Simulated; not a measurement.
## Ionisation potential and electron affinity of WSi2N4/WSi2N4 (MoSi2N4 type bilayer)

Wanted: ionisation potential and electron affinity of WSi2N4/WSi2N4 (MoSi2N4 type bilayer) from density functionals and G0W0.

Calculated with an electronic-structure code; density functionals and G0W0, plane waves, PAW, Coulomb interaction cut off across the vacuum.

## (1) Starting point

The cell holds 14 atoms: 2 W, 8 N and 4 Si. Cell: a = 2.883 Å, b = 2.883 Å, c = 56.600 Å, α = 90.0°, β = 90.0°, γ = 120.0°. It derives from N4Si2W1. Regions: layer 1 (WSi2N4), 7 atoms (1 W, 4 N and 2 Si); layer 2 (WSi2N4), 7 atoms (1 W, 4 N and 2 Si). Vacuum lies along c.

As a file:

```xyz
14
Lattice="2.8834 0.0000 0.0000 -1.4417 2.4971 0.0000 0.0000 0.0000 56.6000" Properties=species:S:1:pos:R:3
W     0.0000    0.0000   23.4350
N     0.0000    1.6647   24.6763
N     0.0000    1.6647   22.1925
Si    0.0000    1.6647   26.4097
Si    0.0000    1.6647   20.4574
N     1.4417    0.8324   26.9090
N     1.4417    0.8324   19.9498
W     1.4417    0.8324   33.1650
N     0.0000    0.0000   34.4075
N     0.0000    0.0000   31.9238
Si    0.0000    0.0000   36.1426
Si    0.0000    0.0000   30.1906
N     0.0000    1.6647   36.6502
N     0.0000    1.6647   29.6892
```

The structure was relaxed with PBEsol-D3(BJ). In the band run's own cell and settings the largest force is 0.09 eV/Å. The runs that relaxed it are not among those shown. Spin-orbit coupling is left out unless a step names it. The Coulomb interaction is cut off across the vacuum.

## (2) PBEsol, 9×9×1 mesh

The cheap functional maps the bands first; the places of the edges decide which points the dearer methods must see.

This step: DFT, PBEsol, plane waves, PAW; PAW set soft_1.

input.yaml

```yaml
crystal:
  lattice:
    - [2.8834230409, 0.0, 0.0]
    - [-1.4417115205, 2.4971176033, 0.0]
    - [0.0, 0.0, 56.6]
  atoms:
    - { symbol: W, position: [0.0, 0.0, 0.4140451112] }
    - { symbol: "N", position: [0.3333333333, 0.6666666667, 0.435976302] }
    - { symbol: "N", position: [0.3333333333, 0.6666666667, 0.3920936218] }
    - { symbol: Si, position: [0.3333333333, 0.6666666667, 0.4666023862] }
    - { symbol: Si, position: [0.3333333333, 0.6666666667, 0.3614386527] }
    - { symbol: "N", position: [0.6666666667, 0.3333333333, 0.4754239278] }
    - { symbol: "N", position: [0.6666666667, 0.3333333333, 0.3524704008] }
    - { symbol: W, position: [0.6666666667, 0.3333333333, 0.5859537125] }
    - { symbol: "N", position: [0.0, 0.0, 0.6079062639] }
    - { symbol: "N", position: [0.0, 0.0, 0.5640249847] }
    - { symbol: Si, position: [0.0, 0.0, 0.6385613066] }
    - { symbol: Si, position: [0.0, 0.0, 0.5334027474] }
    - { symbol: "N", position: [0.3333333333, 0.6666666667, 0.6475295992] }
    - { symbol: "N", position: [0.3333333333, 0.6666666667, 0.5245443974] }
  periodic: [true, true, false]
kpoints:
  mp_grid: { grid: [9, 9, 1] }
  band_path:
    path:
      - [0, 0, 0]
      - [0.5, 0, 0]
      - [0.3333333333333, 0.3333333333333, 0]
      - [0, 0, 0]
    npoints: 10
hamiltonian:
  xc: pbesol
  pseudopotentials: { kind: paw, paw: { folder: soft_1 }, xc_functional: pbe }
scf:
  occupations: { method: fermi_dirac, width: 0.02 }
  n_extra_bands: 8
output:
  eigenvalues: true
  forces: true
  stress: true
  write_density: true
  write_potential: true
  elf: true
  volumetric_format: npy
```

On the command line:

```bash
> dft run input.yaml --threads 3 --pin off --max-ram 92160MiB --backend cuda --events-out ev --progress --plain --runs-dir out --devices 1 --max-vram 13GiB
```

Numbers of over 12 decimals in the logs are rounded to 6 here.

Output:

```text
scf.n_extra_bands = 8 over 42 filled bands (N_el = 84.0): the run solves 50 bands
GPUs: using 1 of 1 available (devices: 1).
Engine: dft, x86_64-unknown-linux-gnu
Pseudopotentials: kind: paw
Pseudopotential: W, paw, valence charge 14, recommended cutoff 420 eV (normal), soft_1/W.paw
Pseudopotential: N, paw, valence charge 5, recommended cutoff 420 eV (normal), soft_1/N.paw
Pseudopotential: Si, paw, valence charge 4, recommended cutoff 420 eV (normal), soft_1/Si.paw
Functional definition: PBEsol
  exchange = pbesol_x
  correlation = pbesol_c
device memory: the entry about to start is reckoned to put 5.9 GiB on a device that reports 28.8 GiB free (of which the cap on the GPU budget leaves the run 13.0 GiB)
GPU FFT provider: cuFFT
GPU libraries: cuBLAS 13.8.2, cuFFT 12.4.0, cuSOLVER 12.3.4
Crystal: 14 atoms, lattice volume = 407.534 Å³
Basis set: ecut = 420 eV, 7965 PW (Γ), exchange–correlation on 40×40×768 points (8 copies of the dense FFT grid, shifted against one another)
Bands: 50, of which v1, the nominal top of the filled ones, is band 42 counted from 1 (41 counted from 0)
Symmetry: 6 space group operations
Space group: P3m1 (ITA 156), of the structure as read, at distance tolerance 7.4e-5 Å
k-points: 12 of 81 (time reversal used)
Non-local potential: W, projectors of the file, l = 0: 3, l = 1: 2, l = 2: 2, l = 3: 1
Non-local potential: N, projectors of the file, l = 0: 2, l = 1: 2, l = 2: 1
Non-local potential: Si, projectors of the file, l = 0: 2, l = 1: 2, l = 2: 1
PAW form: soft (Blöchl's): semilocal exchange-correlation on the pseudo side does not see the compensation charge
PAW frozen core: W, regenerated for the run's functional, and the local potential with it (the file was generated under x = pbe(κ = 0.804, μ = 0.219515), c = pbe(β = 0.066725))
PAW frozen core: N, regenerated for the run's functional, and the local potential with it (the file was generated under x = pbe(κ = 0.804, μ = 0.219515), c = pbe(β = 0.066725))
PAW frozen core: Si, regenerated for the run's functional, and the local potential with it (the file was generated under x = pbe(κ = 0.804, μ = 0.219515), c = pbe(β = 0.066725))
PAW one-centre angular grid: W, 590 points (default); XC on 64 Gauss nodes
PAW one-centre angular grid: N, 110 points (default); XC on 64 Gauss nodes
PAW one-centre angular grid: Si, 110 points (default); XC on 64 Gauss nodes
Initial density: superposition of atomic densities (neutral atoms: chi_scale 0, normalization atom)
Initial wavefunctions: pseudopotential atomic-orbital guess
GPU buffer pool allocated for 153600 grid points (all kernels)
GPU transforms: local potential and band sums: pruned to the plane-wave sphere, on 20×20×384
Functional: x = pbesol(κ = 0.804, μ = 0.123457), c = pbesol(β = 0.046)
SCF iter   1: F=—  HF=-26058.045128 eV  |F-HF|=—  |Δ(HF+E_count)|=         —  Δρ=1.03e-1  dr2=4.72e1  ethr=3.10e-3  ⟨swp⟩=14.6  Hψ=4878  notcnv=0
preconditioner: auto → Resta (q_TF=auto, 2.097 Å⁻¹)  ε∞=2.4  [insulator: Δε(μ)=2.371 eV  Ē_g=12.991 eV  σ=0.020 eV  W_gap=1.00  n_scr=36 (ndim 8)  ℏωp=15.2 eV  f_vac=0.642  D(μ)=0.00/eV (n_scr^D=0)  ε∞_Penn≈2.4  vacuum switching on, ρ_ref=1.2e-2 e/Å³]
SCF iter   2: F=—  HF=-26045.519422 eV  |F-HF|=—  |Δ(HF+E_count)|=    1.25e1  Δρ=4.15e-2  dr2=7.26e0  ethr=3.10e-3  ⟨swp⟩=6.4  Hψ=2469  notcnv=0  defer=30
SCF iter   3: F=—  HF=-26044.291639 eV  |F-HF|=—  |Δ(HF+E_count)|=    1.23e0  Δρ=1.81e-2  dr2=9.00e-1  ethr=3.10e-3  ⟨swp⟩=4.8  Hψ=1467  notcnv=0  defer=29
SCF iter   4: F=—  HF=-26044.142965 eV  |F-HF|=—  |Δ(HF+E_count)|=   1.49e-1  Δρ=7.30e-3  dr2=1.50e-1  ethr=1.07e-3  ⟨swp⟩=4.0  Hψ=1283  notcnv=0  defer=31
SCF iter   5: F=—  HF=-26044.121886 eV  |F-HF|=—  |Δ(HF+E_count)|=   2.11e-2  Δρ=1.36e-3  dr2=1.20e-2  ethr=1.79e-4  ⟨swp⟩=4.2  Hψ=1493  notcnv=0  defer=31
SCF iter   6: F=—  HF=-26044.120790 eV  |F-HF|=—  |Δ(HF+E_count)|=   1.10e-3  Δρ=5.01e-4  dr2=1.35e-3  ethr=1.43e-5  ⟨swp⟩=5.1  Hψ=1568  notcnv=0  defer=31
SCF iter   7: F=—  HF=-26044.121123 eV  |F-HF|=—  |Δ(HF+E_count)|=   3.34e-4  Δρ=3.31e-4  dr2=1.47e-3  ethr=1.60e-6  ⟨swp⟩=4.0  Hψ=1520  notcnv=0  defer=31
SCF iter   8: F=—  HF=-26044.121053 eV  |F-HF|=—  |Δ(HF+E_count)|=   7.01e-5  Δρ=9.93e-5  dr2=5.70e-5  ethr=1.60e-6  ⟨swp⟩=2.7  Hψ=893  notcnv=0  defer=31
SCF iter   9: F=—  HF=-26044.121350 eV  |F-HF|=—  |Δ(HF+E_count)|=   2.97e-4  Δρ=4.30e-5  dr2=1.21e-5  ethr=6.79e-8  ⟨swp⟩=3.4  Hψ=1463  notcnv=0  defer=31
SCF iter  10: F=—  HF=-26044.121350 eV  |F-HF|=—  |Δ(HF+E_count)|=   3.07e-7  Δρ=1.44e-5  dr2=1.32e-6  ethr=1.44e-8  ⟨swp⟩=2.9  Hψ=1180  notcnv=0  defer=31
SCF iter  11: F=—  HF=-26044.121350 eV  |F-HF|=—  |Δ(HF+E_count)|=   2.21e-7  Δρ=7.37e-6  dr2=6.52e-7  ethr=1.58e-9  ⟨swp⟩=3.7  Hψ=1534  notcnv=0  defer=31
SCF iter  12: F=—  HF=-26044.121350 eV  |F-HF|=—  |Δ(HF+E_count)|=   6.82e-9  Δρ=3.86e-6  dr2=1.61e-7  ethr=7.76e-10  ⟨swp⟩=2.5  Hψ=952  notcnv=0  defer=31
SCF iter  13: F=-26044.121350 eV  HF=-26044.121350 eV  |F-HF|=6.27e-9  |Δ(HF+E_count)|=   8.15e-9  Δρ=1.45e-6  dr2=9.54e-9  ethr=1.19e-10  ⟨swp⟩=36.2  Hψ=8889  notcnv=0
SCF 1 converged in 13 iterations: F = -26044.121350 eV  dr2 = 9.54e-9
  Residual-converged pass: ⟨swp⟩=1.2  Hψ=654  notcnv=0  max |occ|·‖R‖ = 7.0e-9 eV (tolerance 1.0e-8 eV)  dr2=9.54e-9  dr2_onsite=2.84e-10  max |Δocc| = 0.0e0
[...]
device memory: the entry about to start is reckoned to put 4.2 GiB on a device that reports 30.4 GiB free (of which the cap on the GPU budget leaves the run 13.0 GiB)
NSCF: frozen V_eff on 31 k-points
WARN: The output density's exchange-correlation potential varies sharply where the density is thin. Do not read a vacuum level from v_tot or v_xc, or from such a field of the output density. On a cell that repeats whose density bears no net charge and no dipole along the vacuum's axis use v_es (v_loc + v_h of the components); under efield.dipole_correction with no amplitude use v_es + v_field, which holds any externa [...]
SCF converged after 13 iterations
Free energy (F): -26044.121350 eV
Harris-Foulkes:  -26044.121350 eV  (|F-HF|=6.27e-9)
Internal energy: -26044.121350 eV  (E = F + TS)
E sigma→0 (E₀):  -26044.121350 eV
Fermi energy:    -4.127017 eV
--- Per-component energies (eV) ---
  E_band       = -1731.329412
  E_kinetic    = 2077.025817
  E_local      = -710714.376610  (includes V_loc(G=0)·N_el)
  E_nonlocal   = 320.519188
  E_hartree    = 354176.929576
  E_xc         = -1237.889051
  E_vxc        = -1268.073896  (∫ρ·V_xc dr)
  E_paw        = -19881.971970  (= ΣΔE_a)
  E_vpaw       = -500.270378  (= ΣTr[D̂ρ^β])
  E_aug_tail   = 0.007221  (compensation charges beyond the density's cutoff)
  E_ewald      = 349214.839730
  E_core_change = 0.794749  (= ΣΔE_core)
  E_smearing   = -0.000000  (= −TS)
  E_closure    = 0.000000  (closes the sum)
  Σ components = -26044.121350   (vs F -26044.121350, Δ=0.00e0)
--- Forces (eV/Å), atoms counted from 1 ---
  atom   1  W     -0.00000000     0.00000000    -0.03623820
  atom   2  N      0.00000000    -0.00000000     0.00720554
  atom   3  N      0.00000000    -0.00000000    -0.02210578
  atom   4  Si     0.00000000    -0.00000000    -0.00238571
  atom   5  Si     0.00000000    -0.00000000    -0.08671020
  atom   6  N     -0.00000000     0.00000000     0.00388965
  atom   7  N     -0.00000000     0.00000000    -0.03786813
  atom   8  W     -0.00000000    -0.00000000     0.03622488
  atom   9  N      0.00000000    -0.00000000     0.02211038
  atom  10  N      0.00000000    -0.00000000    -0.00710498
  atom  11  Si     0.00000000    -0.00000000     0.08669623
  atom  12  Si     0.00000000    -0.00000000     0.00208302
  atom  13  N     -0.00000000     0.00000000     0.03787253
  atom  14  N     -0.00000000     0.00000000    -0.00366179
  max |Σ_I F_I| component: 7.44e-6 eV/Å
--- 2D stress c σ (N/m, compression-positive) ---
        7.391533       0.000000       0.000000
        0.000000       7.391533       0.000000
        0.000000       0.000000       0.000000
  P = ½ c Tr σ = 7.3915 N/m
--- Band table (eV; the first three rows and the last of 12) ---
  k-point 0: bands = [... 38 lower, -7.9465, -7.4665, -5.2784, -5.0371, -2.3275, -2.3275, -2.1097, -2.1097, ... 4 higher]
  k-point 1: bands = [... 38 lower, -7.8077, -7.4173, -5.5770, -5.3556, -2.5212, -2.3245, -2.2896, -2.1064, ... 4 higher]
  k-point 2: bands = [... 38 lower, -7.9442, -7.5075, -6.4002, -6.1821, -2.3534, -2.2260, -2.1227, -2.0076, ... 4 higher]
  k-point 11: bands = [... 38 lower, -7.8895, -7.6747, -5.6413, -5.4221, -3.2030, -2.9842, -0.5420, -0.3108, ... 4 higher]
  ° read free of the cell's end (the report's vacuum.weakly_bound_levels)
```

Run time: 13 s. Hardware: 1 × NVIDIA H100 80GB HBM3 (shared by 6 runs) with 3 threads of AMD EPYC 7R13 (Zen 3), shared host; peak memory 1.1 GiB.

The column dr2 measures how far the density is from self-consistency, as an energy; F and HF (Harris–Foulkes) agree once it is small.

Numbers from this step:

| Quantity | Value |
| --- | --- |
| filled bands | 42 |
| gap | 1.834 eV |
| valence top at | Γ |
| conduction bottom at | K |
| least direct gap | 2.219 eV |
| cell height | 56.6 Å |
| thickness between outer atoms | 16.70 Å |
| ionisation potential (top face) | 4.927 eV |
| electron affinity (top face) | 3.093 eV |

The gap is indirect, with the least direct gap 0.38 eV higher.

Planar mean of the electrostatic potential energy against height above the sheet's middle:

| height above the sheet's middle (Å) | planar mean of the electrostatic potential energy (eV) |
| --- | --- |
| -15 | 0.110 |
| -14 | 0.109 |
| -13 | 0.110 |
| -12 | 0.109 |
| -11 | 0.103 |
| -10 | -0.0546 |
| -9 | -4.79 |
| -8 | -22.6 |
| -7 | -7.09 |
| -6 | -13.7 |
| -5 | -23.6 |
| -4 | -14.9 |
| -3 | -5.89 |
| -2 | -19.1 |
| -1 | -11.4 |
| 0 | -0.802 |
| 1 | -11.6 |
| 2 | -19.3 |
| 3 | -6.11 |
| 4 | -15.2 |
| 5 | -23.8 |
| 6 | -13.9 |
| 7 | -7.31 |
| 8 | -22.8 |
| 9 | -5.01 |
| 10 | -0.274 |
| 11 | -0.116 |
| 12 | -0.110 |
| 13 | -0.110 |
| 14 | -0.110 |
| 15 | -0.110 |

## (3) HSE06, 9×9×1 mesh

HSE06 mixes in a quarter of exact exchange at short range. Exchange couples all pairs of k points, which makes a full band path dear, so levels are read on the mesh and at chosen points.

This step: DFT, HSE06, plane waves, PAW; PAW set soft_1.

Changes to input.yaml since step 2:

```diff
@@ -24,13 +24,9 @@
   band_path:
-    path:
-      - [0, 0, 0]
-      - [0.5, 0, 0]
-      - [0.3333333333333, 0.3333333333333, 0]
-      - [0, 0, 0]
-    npoints: 10
+    path: [[0.0, 0.0, 0.0], [0.5, 0.0, 0.0], [0.3333333333, 0.3333333333, 0.0]]
+    npoints: 1
 hamiltonian:
-  xc: pbesol
-  pseudopotentials: { kind: paw, paw: { folder: soft_1 }, xc_functional: pbe }
+  xc: hse06
+  pseudopotentials: { kind: paw, paw: { folder: soft_1 } }
 scf:
-  occupations: { method: fermi_dirac, width: 0.02 }
+  occupations: { method: fixed }
   n_extra_bands: 8
@@ -38,4 +34,2 @@
   eigenvalues: true
-  forces: true
-  stress: true
   write_density: true
```

Output:

```text
[...]
GPUs: using 1 of 1 available (devices: 1).
[...]
davidson cushion auto → on  (no smearing: the cushion is to keep the highest requested band from converging to the state above it; pin scf.eigensolver.cushion to override)
[...]
GPU FFT provider: cuFFT
GPU libraries: cuBLAS 13.8.2, cuFFT 12.4.0, cuSOLVER 12.3.4
Crystal: 14 atoms, lattice volume = 407.534 Å³
Basis set: ecut = 420 eV, 7965 PW (Γ)
Bands: 50, of which v1, the nominal top of the filled ones, is band 42 counted from 1 (41 counted from 0)
Symmetry: 6 space group operations
[...]
k-points: 12 of 81 (time reversal used)
[...]
GPU buffer pool allocated for 153600 grid points (all kernels)
[...]
iter 1 solved again at ethr=6.41e-2 eV; its pass at ethr=1.00e-1 eV (dr2=5.39e1 eV) is discarded
[...]
NSCF: frozen V_eff on 3 k-points
[...]
hybrid SCF converged: 2 outer / 12 inner (+11 warm-up), last move |dexx| = 1.71e-6 eV, tail = 6.13e-8 eV
Stability not checked: this state was not tested for a lower state beside it, because the functional holds exact exchange (a hybrid, or Hartree-Fock), whose exchange loop this test does not read (fock_operator; see scf.lower_state_search)
Free energy (F): -26403.585931 eV
Frozen-core exchange: fock
[...]
Internal energy: -26403.585931 eV  (E = F + TS)
E sigma→0 (E₀):  -26403.585931 eV
Fermi energy:    -5.463019 eV
[...]
--- Band table (eV; the first three rows and the last of 12) ---
  k-point 0: bands = [... 38 lower, -8.7523, -8.3569, -5.6881, -5.4630, -1.9021, -1.9021, -1.6983, -1.6983, ... 4 higher]
  k-point 1: bands = [... 38 lower, -8.6775, -8.3088, -6.0364, -5.8288, -2.0819, -1.9021, -1.8650, -1.6981, ... 4 higher]
  k-point 2: bands = [... 38 lower, -8.8426, -8.4083, -6.9290, -6.7248, -1.9188, -1.7967, -1.7016, -1.5923, ... 4 higher]
  k-point 11: bands = [... 38 lower, -8.8144, -8.6141, -6.0473, -5.8421, -3.0199, -2.8151, 0.1044, 0.3541, ... 4 higher]
  the weakly bound empty levels are not read free of the cell's end (exact_exchange)
```

The job ended after 1.8 min (1 × NVIDIA H100 80GB HBM3 (shared by 6 runs) with 3 threads; peak memory 2.6 GiB; 2.7 min of CPU time).

This step gave:

| Property | Result |
| --- | --- |
| gap | 2.443 eV |
| valence top at | Γ |
| conduction bottom at | K |
| least direct gap | 2.822 eV |
| cell height | 56.6 Å |
| thickness between outer atoms | 16.70 Å |
| ionisation potential (top face) | 5.360 eV |
| electron affinity (top face) | 2.917 eV |
| exact-exchange fraction | 0.25 |

The gap stands +0.61 eV against PBEsol.

[end of part 1 of 2]

[Paths, hosts, dates, memory and timing lines, banners, echoed tables and standing remarks are left out of the program output.]

[Logs are printed without paths, hosts, clocks, repeated set-up lines and the standing remarks that a program may print on its own settings, such as how far it seeks lower states.]

[Runs of the session that timed out or met a known fault of the program may be left out.]

[Cells called generated may have been cut or substituted from an entry of the Crystallography Open Database or the Materials Project.]

[Hosts, paths, dates, database ids (printed as entryN), source tags and the programs' standing remarks are cut or masked in the printed files.]
